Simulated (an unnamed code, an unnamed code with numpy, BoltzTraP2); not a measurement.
# NaScSe2 (invented, CuAu-ordered zincblende type): deformation potentials from strained cells, part 2 of 2

Aim: how do the band edges of NaScSe2 (invented, CuAu-ordered zincblende type) move and split under small strains? The cell was relaxed beforehand at this level; its volume lies 21.7 % under that of the starting entry.

unnamed code; DFT LDA, scalar-relativistic, plane waves, PAW.

So far. Step 5 (Strained cell: uniform, -0.5 %): The pressure is 0.53 GPa.

### Step 9. Strained cell: along z, -0.5 %

The same strain reversed: the difference of the two runs gives the linear term.

The cell differs from the one that the last finished run ended in (c 6.706 → 6.639 Å).

input.yaml

```yaml
crystal:
  lattice:
    - [4.1431714755, 0.0, 0.0]
    - [0.0, 4.1431714755, 0.0]
    - [0.0, 0.0, 6.6392169213]
  atoms:
    - { symbol: Na, position: [0.0, 0.0, 0.0] }
    - { symbol: Sc, position: [0.5, 0.5, 0.5] }
    - { symbol: Se, position: [0.0, 0.5, 0.2826963469] }
    - { symbol: Se, position: [0.5, 0.0, 0.7173036531] }
kpoints:
  mp_grid: { grid: [6, 6, 4] }
hamiltonian:
  xc: lda
scf:
  occupations: { method: gaussian, width: 0.01 }
  n_extra_bands: 8
output:
  forces: true
  stress: true
  eigenvalues: true
  eigenstates:
    kpoints: [[0.5, 0.5, 0.0], [0.0, 0.0, 0.5], [0.0, 0.0, 0.0], [0.0, 0.0, 0.5]]
  write_potential: true
  volumetric_format: npy
relax:
  adjacent_minimum: "off"
  f_tol: 0.002
  max_steps: 30
```

The run is started by

```sh
dft run input.yaml --threads 2 --pin off --max-ram 5120MiB --backend cpu --events-out ev --progress --plain --runs-dir out
```

Numbers of over 12 decimals in the logs are rounded to 6 here.

The log of the run:

```text
[...]
Crystal: 4 atoms, lattice volume = 113.968 Å³
Basis set: ecut = 420 eV, 2183 PW (Γ)
Bands: 34, of which v1, the nominal top of the filled ones, is band 26 counted from 1 (25 counted from 0)
Symmetry: 8 space group operations
[...]
k-points: 30 of 144 (time reversal used)
[...]
k-point 29: bands = [... 22 lower, 2.3666, 2.9198, 3.0883, 3.0883, 6.2036, 6.2036, 7.1092, 7.1531, ... 4 higher]
--- Relaxed structure (3 steps of the walk, 3 accepted, 0 SCFs on fresh bases) ---
  F+E_penalty+E_count = -14327.44873839 eV   max|allowed force component| = 5.319e-5 eV/Å
  atoms:
    - { symbol: Na, position: [0, 0.0, 0.0] }
    - { symbol: Sc, position: [0.5, 0.5, 0.500000] }
    - { symbol: Se, position: [0, 0.5, 0.282199] }
    - { symbol: Se, position: [0.5, 0.0, 0.717801] }
[key lines of the parts left out:]
SCF converged after 5 iterations
Free energy (F): -14327.448738 eV
Fermi energy:    4.990785 eV
P = ⅓ Tr σ = 0.1807 GPa (1.807 kbar)
```

Wall time 16 s (2 threads of Intel Xeon Platinum 8488C (Sapphire Rapids), shared host); peak memory 0.44 GiB.

From the run's Fermi level; bands 1 to 26 are filled. Levels at the listed points:

```
 k1   k2   k3  band 24 (eV)  band 25 (eV)  band 26 (eV)  band 27 (eV)  band 28 (eV)  band 29 (eV)
0.5  0.5    0        -1.842        -1.842        -1.662         1.107         1.107         2.084
  0    0  0.5        -2.325        -1.107        -1.107         1.663         1.955           2.4
  0    0    0        -2.243         -1.15         -1.15         1.722         1.953         2.014
  0    0  0.5        -2.325        -1.107        -1.107         1.663         1.955           2.4
```

### Step 10. Deformation potentials

Levels of different cells share no zero. Differences between bands need none; single edges are taken against the potential at the nuclei and a deep semicore band.

This step: DFT LDA, scalar-relativistic, plane waves, PAW (unnamed code with numpy post-processing).

This step gave:

```yaml
modulus_for_uniform_scaling_voigt: 33.9 GPa
conduction_volume_potential: 2.392 eV, from the deepest semicore band
valence_volume_potential: 2.345 eV, from the deepest semicore band
longitudinal_constants: 48.6, 48.6, 46.9 GPa, along x, y and z of the run's Cartesian frame, ions relaxed
effective_acoustic_potentials: 3.58, 4.98 eV, electrons and holes, as the scattering model takes them: the volume part, with a shear part where a uniaxial potential or b and d were obtained; below cubic symmetry the r.m.s. over the strain directions that were run, each counted once
bulk_modulus: 33.7 GPa
volume_deformation_potential_of_the_gap: 0.046 eV, dE_gap/dlnV
pressure_coefficient_of_the_gap: -5.5 meV/GPa
```

Central differences at +-0.005; hydro per unit volume strain; mean over a degenerate set; potential at the nuclei: smooth potential under a Gaussian of 0.2 Å, mean over atoms; neither reference gives absolute potentials. Deformation, by row:

```
strain        band  point  kx (Å⁻¹)  ky (Å⁻¹)  kz (Å⁻¹)  dE/d(strain), from the electrostatic potential at the nuclei (eV)  the same from the deepest semicore band (eV)  lowest branch less the mean (eV)  highest branch less the mean (eV)
 hydro  conduction      M    -0.758    -0.758         0                                                              1.107                                         2.392                                 0                                  0
 hydro  conduction      Z         0         0    -0.471                                                              0.488                                         1.773                                 -                                  -
 hydro  conduction      Γ         0         0         0                                                              0.752                                         2.037                                 -                                  -
 hydro     valence      Z         0         0    -0.471                                                              1.061                                         2.345                                 0                                  0
    xx  conduction      M    -0.758    -0.758         0                                                              0.512                                         1.158                            -0.155                              0.155
    xx  conduction      Z         0         0    -0.471                                                              0.334                                          0.98                                 -                                  -
    xx  conduction      Γ         0         0         0                                                              1.902                                         2.548                                 -                                  -
    xx     valence      Z         0         0    -0.471                                                             -0.013                                         0.633                            -3.924                              3.924
    zz  conduction      M    -0.758    -0.758         0                                                              2.285                                         4.924                                 0                                  0
    zz  conduction      Z         0         0    -0.471                                                              0.854                                         3.493                                 -                                  -
    zz  conduction      Γ         0         0         0                                                             -1.488                                         1.151                                 -                                  -
    zz     valence      Z         0         0    -0.471                                                              3.181                                         5.821                                 0                                  0
```

One per cent more volume, by uniform scaling, moves the gap of 2.21 eV by +0 meV.

### Step 11. What came out

* modulus for uniform scaling (Voigt): 33.9 GPa
* conduction volume potential: 2.392 eV, from the deepest semicore band
* valence volume potential: 2.345 eV, from the deepest semicore band
* longitudinal constants: 48.6, 48.6, 46.9 GPa, along x, y and z of the run's Cartesian frame, ions relaxed
* effective acoustic potentials: 3.58, 4.98 eV, electrons and holes, as the scattering model takes them: the volume part, with a shear part where a uniaxial potential or b and d were obtained; below cubic symmetry the r.m.s. over the strain directions that were run, each counted once
* bulk modulus: 33.7 GPa
* volume deformation potential of the gap: 0.046 eV, dE_gap/dlnV
* pressure coefficient of the gap: -5.5 meV/GPa

**Reading.** The gap changes by 0.05 eV per unit of uniform volume strain, and by -6 meV per GPa of hydrostatic pressure. The gap hardly moves with uniform scaling of the cell. Pressure strains the axes unevenly, so the pressure coefficient follows from the strain along each axis and is not the volume potential over the bulk modulus. Differences between bands need no reference. Shifts of a single edge depend on the reference, and neither one used here is absolute. Spin–orbit coupling is left out, which can shift and split bands of the heavier elements. The structure was built on a prototype and is not known to exist; its stability against other structures was not tested. Below cubic symmetry pressure strains the axes unequally, so the pressure coefficient is built from the potentials along the axes and differs from −a/B.

[Launcher and loader lines and one remark on files are left out of these logs.]

[Logs are printed without paths, hosts, clocks, repeated set-up lines and the standing remarks that a program may print on its own settings, such as how far it seeks lower states.]

[Hosts, paths, dates, database ids (printed as entryN), source tags and the programs' standing remarks are cut or masked in the printed files.]
